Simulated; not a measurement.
# CuCl (model cell, started as CsCl type): following an unstable mode, part 3 of 3

Wanted: the energy along a soft mode of CuCl (model cell, started as CsCl type) and the structure at the end.

DFT PBEsol, scalar-relativistic, plane waves, PAW; PAW set soft_1.

So far. Step 4 (The mode frozen in, largest atomic shift 0.6 Å): The run ends at a pressure of 3.70 GPa, with forces up to 0.45 eV/Å. Step 5 (Energy along the mode, all amplitudes (two of the runs …): The lowest of the steps tried is the last one, at 0.6 Å, 174 meV/atom below the parent; the bottom of the well need not coincide with a step.

The structure was built from a prototype and need not be the compound's stable phase.

### Step 7. The new phase in its own primitive cell

The relaxed structure is symmetrised, reduced to its primitive cell and relaxed tightly, as its phonons need.

Contents of input.yaml:

```yaml
crystal:
  lattice:
    - [2.4983457058, -6.4529874718, 0.0]
    - [2.4983457058, 6.4529874718, 0.0]
    - [0.0, 0.0, 5.2376367979]
  atoms:
    - { symbol: Cu, position: [0.25, 0.25, 0.0] }
    - { symbol: Cu, position: [0.75, 0.75, 0.0] }
    - { symbol: Cu, position: [0.5, 0.0, 0.0] }
    - { symbol: Cu, position: [0.0, 0.5, 0.0] }
    - { symbol: Cl, position: [0.3791817161, 0.6208182839, 0.767717517] }
    - { symbol: Cl, position: [0.8791817161, 0.1208182839, 0.232282483] }
    - { symbol: Cl, position: [0.6208182839, 0.3791817161, 0.232282483] }
    - { symbol: Cl, position: [0.1208182839, 0.8791817161, 0.767717517] }
kpoints:
  mp_grid: { grid: [6, 6, 6] }
hamiltonian:
  xc: pbesol
  pseudopotentials: { kind: paw, paw: { folder: soft_1 }, xc_functional: pbe }
scf:
  occupations: { method: fixed }
output:
  forces: true
  stress: true
  eigenvalues: true
relax:
  adjacent_minimum: "off"
  f_tol: 0.001
  max_steps: 60
  cell: { stress_tol: 0.01 }
```

Started as:

```sh
> dft run input.yaml --threads 4 --pin off --max-ram 10240MiB --backend cpu --events-out ev --progress --plain --runs-dir out
```

Numbers of over 12 decimals in the logs are rounded to 6 here.

Output:

```text
[...]
Crystal: 8 atoms, lattice volume = 168.880 Å³
Basis set: ecut = 420 eV, 3309 PW (Γ), exchange–correlation on 96×96×72 points (8 copies of the dense FFT grid, shifted against one another)
Bands: 63, of which v1, the nominal top of the filled ones, is band 52 counted from 1 (51 counted from 0)
Symmetry: 8 space group operations
[...]
k-points: 52 of 216
[...]
- [2.500169, 6.453253, 0.0]
    - [0.0, 0.0, 5.203511]
  atoms:
    - { symbol: Cu, position: [0.25, 0.25, 0] }
    - { symbol: Cu, position: [0.750000, 0.750000, 0] }
    - { symbol: Cu, position: [0.5, 0.0, 0] }
    - { symbol: Cu, position: [0.0, 0.5, 0] }
    - { symbol: Cl, position: [0.379176, 0.620824, 0.766500] }
    - { symbol: Cl, position: [0.879176, 0.120824, 0.233500] }
    - { symbol: Cl, position: [0.620824, 0.379176, 0.233500] }
    - { symbol: Cl, position: [0.120824, 0.879176, 0.766500] }
[key lines of the parts left out:]
SCF converged after 9 iterations
Free energy (F): -30600.244333 eV
Fermi energy:    6.171390 eV
P = ⅓ Tr σ = 0.0010 GPa (0.010 kbar)
```

Wall time 69 s (4 threads of Arm Neoverse V1, shared host); peak memory 0.81 GiB; 4.5 min of CPU time.

The steps of the relaxation:

```csv
step,energy less that of the first step (eV),largest force component (eV/Å),pressure (GPa),volume (Å³)
1,0.0000,0.0003,-0.01,168.88
2,-0.0001,0.0005,-0.01,168.75
3,-0.0005,0.0011,0.01,167.94
4,-0.0005,0.0009,0.01,167.94
5,-0.0005,0.0001,0.00,167.96
6,-0.0006,0.0001,0.00,167.91
7*,-0.0001,0.0001,0.00,167.91
```

Relaxation steps marked * repeat the geometry before them on a plane-wave basis chosen anew for their cell, so energy and pressure can jump there.

Forces are held to the 8 operations that the run works with; a distortion that breaks them can't arise in this run.

```
conventional cell, symmetrised  before   after  change
                         a (Å)   4.997   5.000  +0.1 %
                         b (Å)  12.906  12.907  +0.0 %
                         c (Å)   5.238   5.204  -0.7 %
              volume (Å³/atom)   21.11   20.99  -0.6 %
```

Final coordinates:

```cif
data_structure
_symmetry_space_group_name_H-M 'P 1'
_symmetry_Int_Tables_number 1
_cell_length_a 6.9206
_cell_length_b 6.9206
_cell_length_c 5.2035
_cell_angle_alpha 90.000
_cell_angle_beta 90.000
_cell_angle_gamma 137.645
_cell_volume 167.91
loop_
_atom_site_label
_atom_site_type_symbol
_atom_site_fract_x
_atom_site_fract_y
_atom_site_fract_z
_atom_site_occupancy
Cu1 Cu 0.25000 0.25000 0.00000 1
Cu2 Cu 0.75000 0.75000 0.00000 1
Cu3 Cu 0.50000 0.00000 0.00000 1
Cu4 Cu 0.00000 0.50000 0.00000 1
Cl5 Cl 0.37918 0.62082 0.76650 1
Cl6 Cl 0.87918 0.12082 0.23350 1
Cl7 Cl 0.62082 0.37918 0.23350 1
Cl8 Cl 0.12082 0.87918 0.76650 1
```

This step gave:

| Item | Value |
| --- | --- |
| pressure | 9.56e-4 GPa |
| gap on the k-mesh | 1.016 eV |
| volume per atom | 20.99 Å³ |
| direct gap on mesh | 1.145 eV |

The largest force component left is 0.079 meV/Å and the pressure is 0.001 GPa, within the tolerances set. The cell now holds 20.99 Å³/atom.

### Step 8. Modes of the new phase, k-mesh 6×6×6, occupations fixed

A relaxed structure may still be a saddle point, so its zone-centre modes are computed. The response to a homogeneous field gives the Born charges and the dielectric tensor.

Contents of input.yaml:

```yaml
crystal:
  lattice:
    - [2.5001687681, -6.453253156, 0.0]
    - [2.5001687681, 6.453253156, 0.0]
    - [0.0, 0.0, 5.2035111462]
  atoms:
    - { symbol: Cu, position: [0.25, 0.25, 0.0] }
    - { symbol: Cu, position: [0.75, 0.75, 0.0] }
    - { symbol: Cu, position: [0.5, 0.0, 0.0] }
    - { symbol: Cu, position: [0.0, 0.5, 0.0] }
    - { symbol: Cl, position: [0.3791762304, 0.6208237696, 0.7664997382] }
    - { symbol: Cl, position: [0.8791762304, 0.1208237696, 0.2335002618] }
    - { symbol: Cl, position: [0.6208237696, 0.3791762304, 0.2335002618] }
    - { symbol: Cl, position: [0.1208237696, 0.8791762304, 0.7664997382] }
kpoints:
  mp_grid: { grid: [6, 6, 6] }
hamiltonian:
  xc: pbesol
  pseudopotentials: { kind: paw, paw: { folder: soft_1 }, xc_functional: pbe }
scf:
  occupations: { method: fixed }
output:
  eigenvalues: true
phonons:
  method: dfpt
  dielectric: true
  rigid_motions: translations
```

Output:

```text
[...]
Crystal: 8 atoms, lattice volume = 167.909 Å³
Basis set: ecut = 420 eV, 3293 PW (Γ), exchange–correlation on 96×96×72 points (8 copies of the dense FFT grid, shifted against one another)
Bands: 63, of which v1, the nominal top of the filled ones, is band 52 counted from 1 (51 counted from 0)
Symmetry: 8 space group operations
k-points: 112 of 216 (irreducible under 1 space group operation, time reversal used)
[...]
SCF iter   1: F=—  HF=-30604.554278 eV  |F-HF|=—  |Δ(HF+E_count)|=         —  Δρ=9.20e-2  dr2=1.72e1  ethr=3.10e-3  ⟨swp⟩=4.4  Hψ=23855  notcnv=0  defer=973
[...]
SCF iter  17: F=-30600.244333 eV  HF=-30600.244333 eV  |F-HF|=1.82e-11  |Δ(HF+E_count)|=  6.18e-11  Δρ=8.21e-8  dr2=1.60e-11  ethr=1.00e-12  ⟨swp⟩=15.9  Hψ=47175  notcnv=0
SCF 1 converged in 17 iterations: F = -30600.244333 eV  dr2 = 1.60e-11
[...]
NSCF: frozen V_eff on 2 k-points
DFPT response loops at Γ: preconditioner auto → none (the input reference at scf.mixing.eps_inf says where Resta's filter doesn't serve); β = 0.50; Broyden in place of MSR1
── the response to a field inside a basis, on 6×6×6 k-points: an SCF that follows is theirs, and a resumed run solves both again ──
Bands: 53, of which v1, the nominal top of the filled ones, is band 52 counted from 1 (51 counted from 0)
k-points: 36 of 216
[...]
Eigensolver: Dense (36 Hₖ)
SCF iter   1: F=—  HF=-30600.134101 eV  |F-HF|=—  |Δ(HF+E_count)|=         —  Δρ=7.07e-4  dr2=1.84e-4  ethr=1.00e-1
[...]
SCF iter   7: F=-30600.134161 eV  HF=-30600.134161 eV  |F-HF|=9.16e-9  |Δ(HF+E_count)|=   6.61e-8  Δρ=2.84e-6  dr2=1.23e-8  ethr=1.86e-10
SCF 1 converged in 7 iterations: F = -30600.134161 eV  dr2 = 1.23e-8
[...]
SCF converged after 17 iterations
Free energy (F): -30600.244333 eV
[...]
Internal energy: -30600.244333 eV  (E = F + TS)
E sigma→0 (E₀):  -30600.244333 eV
Fermi energy:    6.171388 eV
[...]
--- Band table (eV; the first three rows and the last of 112) ---
  k-point 0: bands = [... 48 lower, 5.5091, 5.5865, 5.6052, 6.0430, 7.1877, 8.3645, 10.0508, 10.7159, ... 7 higher]
  k-point 1: bands = [... 48 lower, 5.5305, 5.5313, 5.6316, 6.0506, 7.4807, 8.4287, 10.0595, 10.9810, ... 7 higher]
  k-point 2: bands = [... 48 lower, 5.4592, 5.5549, 5.6478, 6.0714, 8.1260, 8.5945, 10.0512, 10.6531, ... 7 higher]
  k-point 111: bands = [... 48 lower, 5.1944, 5.8111, 5.8256, 5.9985, 8.9022, 8.9396, 9.8259, 10.5056, ... 7 higher]
--- Phonons (Γ-DFPT): 9 representative perturbations + reference, on 112 of 216 k-points (Σ response iterations 36) ---
  k mesh reduced under 1 symmetry operation, with k and −k counted as one. Each operation leaves every solved perturbation unchanged. A smaller set is not considered because the run solves the response to a homogeneous field
  ASR residual: 7.457e-5 → 0.000e0 eV/Å²; symmetrization residual: 1.335e-5 eV/Å²
  ASR residual per site (eV/Å²): 2.30e-5 2.30e-5 7.46e-5 7.46e-5 1.37e-5 1.37e-5 1.37e-5 1.37e-5
  Γ frequencies (cm⁻¹): -89.91 -17.60 0.00 0.00 0.00 27.52 34.34 39.80 57.01 57.09 59.10 72.95 97.63 129.70 144.11 157.07 188.27 194.09 205.60 205.90 233.60 238.65 241.97 261.25
  ε∞ (high-frequency dielectric tensor):
        5.072565     0.000000    -0.000000
        0.000000     5.426665    -0.000000
       -0.000000    -0.000000     3.142875
  softest optical mode at Γ: -89.91 cm⁻¹; the repairs (sum rule, projections) moved no ω² at Γ by more than (1.67 cm⁻¹)²
  Born effective charges Z* (e; rows j = field, columns β = displacement):
    site 0:
         0.89157    0.00000   -0.00000
         0.00000    1.27811    0.00000
        -0.00000   -0.00000    0.55750
    site 1:
         0.89157    0.00000   -0.00000
         0.00000    1.27811    0.00000
        -0.00000   -0.00000    0.55750
    site 2:
         0.93483    0.00000    0.43116
         0.00000    1.61871   -0.00000
         0.28177    0.00000    0.47654
    site 3:
         0.93483    0.00000   -0.43116
         0.00000    1.61871    0.00000
        -0.28177    0.00000    0.47654
    site 4:
        -0.91320   -0.00000    0.00000
        -0.00000   -1.44841   -0.10842
         0.00000    0.08883   -0.51702
    site 5:
        -0.91320   -0.00000    0.00000
        -0.00000   -1.44841    0.10842
         0.00000   -0.08883   -0.51702
    site 6:
        -0.91320   -0.00000    0.00000
        -0.00000   -1.44841   -0.10842
         0.00000    0.08883   -0.51702
    site 7:
        -0.91320   -0.00000    0.00000
        -0.00000   -1.44841    0.10842
         0.00000   -0.08883   -0.51702
  Z* charge neutrality: 5.856e-3 e pre-enforcement
  solved inside a basis spanned on kpoints, on 6×6×6 k-points, its susceptibility summed on 10×10×8: ε∞ is read to err by 2.0e-2, Z* by 2.2e-2 e (field_mesh: kpoints solves on kpoints); Z* is corrected for what the basis lacks
  optical modes at Γ without the LO–TO term, one row a degenerate level:
      ω (cm⁻¹)  modes    IR ((D/Å)²/amu)
        -89.91      1             0.0000
        -17.60      1             0.0000
         27.52      1             0.6566
         34.34      1             0.0053
         39.80      1             0.0000
         57.01      1             0.0007
         57.09      1             0.0000
         59.10      1             0.0386
         72.95      1             0.0000
         97.63      1             2.8225
        129.70      1             0.0000
        144.11      1             0.3502
        157.07      1             7.7968
[...]
optical modes at Γ + LO–TO along q̂ = [1.0000, 0.0000, 0.0000]:
      ω (cm⁻¹)  modes    IR ((D/Å)²/amu)
[...]
optical modes at Γ + LO–TO along q̂ = [0.0000, 1.0000, 0.0000]:
      ω (cm⁻¹)  modes    IR ((D/Å)²/amu)
[...]
optical modes at Γ + LO–TO along q̂ = [0.0000, 0.0000, 1.0000]:
      ω (cm⁻¹)  modes    IR ((D/Å)²/amu)
[...]
97.63      1             2.8225
        129.70      1             0.0000
        148.16      1             0.2421
        157.07      1             7.7968
        188.27      1             0.0000
        201.95      1             0.8023
        205.60      1             0.0000
        205.90      1             0.0000
        233.60      1             0.0000
        238.65      1             0.7830
        242.77      1             0.1162
        261.25      1             0.0000
```

Wall time 11 min (4 threads); peak memory 4.5 GiB.

Numbers from this step:

- sum-rule residual before enforcement: 7.46e-5 eV/Å²
- miss of the charge sum rule: 0.005856 e
- estimated error of the dielectric tensor: 0.01962
- estimated error of the Born charges: 0.02160 e
- point group: mmm
- highest optical mode at the zone centre (no LO-TO term): 261.2 cm⁻¹
- lowest optical zone-centre mode: -89.91 cm⁻¹
- mean high-frequency dielectric constant: 4.547
- largest Born charge (third of the trace): 1.01 e
- top of the zone-centre spectrum with the field: 261.2 cm⁻¹

Patterns of degenerate modes are one choice out of their space. Modes at Γ, with each element's share of the kinetic energy (negative means imaginary):

```
mode  frequency (cm⁻¹)  symmetry  Cu %  Cl %
   1             -89.9       B3g     0   100
   2             -17.6       B1g    56    44
   3               0.0  acoustic    64    36
   4               0.0  acoustic    64    36
   5               0.0  acoustic    64    36
   6              27.5       B3u    90    10
   7              34.3       B1u    94     6
   8              39.8        Au    92     8
   9              57.0       B2u    61    39
  10              57.1       B1g    44    56
  11              59.1       B3u    94     6
  12              73.0       B2g    79    21
  13              97.6       B3u    51    49
  14             129.7       B3g    52    48
  15             144.1       B1u    57    43
  16             157.1       B2u    37    63
  17             188.3        Au     8    92
  18             194.1       B1u    38    62
  19             205.6        Ag     0   100
  20             205.9       B2g    21    79
  21             233.6       B3g    48    52
  22             238.7       B2u    39    61
  23             242.0       B1u    47    53
  24             261.2        Ag     0   100
```

Displacements in mode 1 (-89.9 cm⁻¹), the largest set to 1:
```
Cu1  0.02  0.00  0.00
Cu2 -0.02  0.00  0.00
Cu3  0.00  0.00  0.00
Cu4  0.00  0.00  0.00
Cl5  0.00  1.00  0.79
Cl6  0.00 -1.00  0.79
Cl7  0.00 -1.00 -0.79
Cl8  0.00  1.00 -0.79
```

Displacements in mode 21 (233.6 cm⁻¹), the largest set to 1:
```
Cu1 -1.00  0.00  0.00
Cu2  1.00  0.00  0.00
Cu3  0.00  0.00  0.00
Cu4  0.00  0.00  0.00
Cl5  0.00  0.62 -0.76
Cl6  0.00 -0.62 -0.76
Cl7  0.00 -0.62  0.76
Cl8  0.00  0.62  0.76
```

Optical modes at the zone centre, without and with the macroscopic field of the longitudinal modes; each column is sorted by frequency, so a row need not hold one and the same mode. Modes with and without the field, by row:

| rank among optical modes | no field (cm⁻¹) | q along (1, 0, 0) (cm⁻¹) | q along (0, 1, 0) (cm⁻¹) | q along (0, 0, 1) (cm⁻¹) |
| --- | --- | --- | --- | --- |
| 1 | -89.9 | -89.9 | -89.9 | -89.9 |
| 2 | -17.6 | -17.6 | -17.6 | -17.6 |
| 3 | 27.5 | 34.3 | 27.5 | 27.5 |
| 4 | 34.3 | 39.8 | 34.3 | 34.6 |
| 5 | 39.8 | 40 | 39.8 | 39.8 |
| 6 | 57 | 57 | 57 | 57 |
| 7 | 57.1 | 57.1 | 57.1 | 57.1 |
| 8 | 59.1 | 59.6 | 59.1 | 59.1 |
| 9 | 73 | 73 | 73 | 73 |
| 10 | 97.6 | 129.7 | 97.6 | 97.6 |
| 11 | 129.7 | 132 | 129.7 | 129.7 |
| 12 | 144.1 | 144.1 | 144.1 | 148.2 |
| 13 | 157.1 | 157.1 | 188.3 | 157.1 |
| 14 | 188.3 | 188.3 | 194.1 | 188.3 |
| 15 | 194.1 | 194.1 | 202.6 | 201.9 |
| 16 | 205.6 | 205.6 | 205.6 | 205.6 |
| 17 | 205.9 | 205.9 | 205.9 | 205.9 |
| 18 | 233.6 | 233.6 | 233.6 | 233.6 |
| 19 | 238.7 | 238.7 | 242 | 238.7 |
| 20 | 242 | 242 | 246.3 | 242.8 |
| 21 | 261.2 | 261.2 | 261.2 | 261.2 |

Born charge (rows field, columns displacement) (e), principal values of the symmetric part by kind of site:

```
atom  atoms with these values    low  middle   high   mean
 Cu1                        2   0.56    0.89   1.28   0.91
 Cu3                        2   0.28    1.13   1.62   1.01
 Cl5                        4  -1.45   -0.91  -0.52  -0.96
```

In full for Cl5:

```
-0.91  0.00  0.00
 0.00 -1.45 -0.11
 0.00  0.09 -0.52
```

High-frequency dielectric tensor:

```
5.07 0.00 0.00
0.00 5.43 0.00
0.00 0.00 3.14
```

Transverse modes; imaginary modes are left out. Lines of the infrared spectrum (strongest = 100):

```
position (cm⁻¹)  lines merged  relative intensity
             28             1                 8.4
             34             1                 0.1
             40             1                 0.0
             57             2                 0.0
             59             1                 0.5
             73             1                 0.0
             98             1                  36
            130             1                 0.0
            144             1                 4.5
            157             1                 100
            188             1                 0.0
            194             1                 9.4
            206             2                 0.0
            234             1                 0.0
            239             1                  10
            242             1                 1.0
            261             1                 0.0
```

Before it was imposed, the acoustic sum rule was missed by 7.5e-5 eV/Å² and the charge sum rule by 0.0059 e. Small misses are needed for a sound result but don't prove that mesh and cutoff are converged. The lowest optical mode is imaginary, 89.9i cm⁻¹, so the energy falls along it.

### Step 9. The phases reached

The phases reached along the modes that were followed are set side by side.

Energies are those of the first relaxation, on the mesh of the frozen mode; space group, volume and gap are those of the last relaxation. Phases, by row:

```csv
mode frozen in,space group,energy from parent (meV/atom),volume (Å³/atom),gap on mesh (eV),lowest zone-centre optical mode (cm⁻¹),largest shift (Å)
parent,Pm-3m,0,15.11,0,–,–
"q = (0, -0.5, -0.5), 209i cm⁻¹",P4/nmm,-388.4,19.42,1.054,31.6,1.394
"q = (0, 0.25, -0.5), 188i cm⁻¹",Cmme,-290.2,20.99,1.016,-89.9,1.403
```

### Step 10. Results

```yaml
unstable_mode_of_the_parent: q = (0, 0.25, -0.5), 188i cm⁻¹
depth_at_the_lowest_point_sampled: 174 meV/atom
largest_atomic_shift_at_that_point: 0.6 Å
space_group_reached_within_0p01_a: Cmme
energy_gained_over_the_parent_first_relaxation_on_the_mesh_of_the_frozen_mode: 290 meV/atom
volume_per_atom_phase_reached: 21.0 Å³
gap_on_the_k_mesh_phase_reached: 1.02 eV
lowest_optical_zone_centre_mode_phase_reached: -89.9 cm⁻¹
highest_optical_mode_at_the_zone_centre_no_lo_to_term_phase_reached: 261 cm⁻¹
```

In words: Along this mode the structure falls into Cmme, 290 meV/atom below the parent. At the parent's cell the well is 174.4 meV/atom deep on the steps tried, with its lowest point at a shift of 0.6 Å. That is the last step tried, so the steps alone don't bracket the bottom of the well. Relaxing atoms and cell changes the gain by +115.78 meV/atom against the lowest step (energies at zero smearing). The new phase still has an imaginary mode at the zone centre of its cell, so it is a saddle point on the way to a lower structure. Of the 2 patterns followed to their end from this parent, this one ends 98.2 meV/atom above the lowest, P4/nmm. Each path keeps the symmetry of its pattern, so a lower phase may lie along a pattern not tried. With no gap, or one that is small against the smearing, the frequencies hang on the k mesh and the smearing, most of all near Kohn anomalies. A semilocal functional can close a gap that the real compound would have, so the metallic treatment may be an artefact of the level. The PAW files were made for PBE and serve the other functionals too. A phonon run warned that its eigensolver left some bands unconverged in a pass. The starting cell was built on a prototype and not taken from a measurement, so the phase need not exist.

[Logs are printed without paths, hosts, clocks, repeated set-up lines and the standing remarks that a program may print on its own settings, such as how far it seeks lower states.]

[Hosts, paths, dates, database ids (printed as entryN), source tags and the programs' standing remarks are cut or masked in the printed files.]
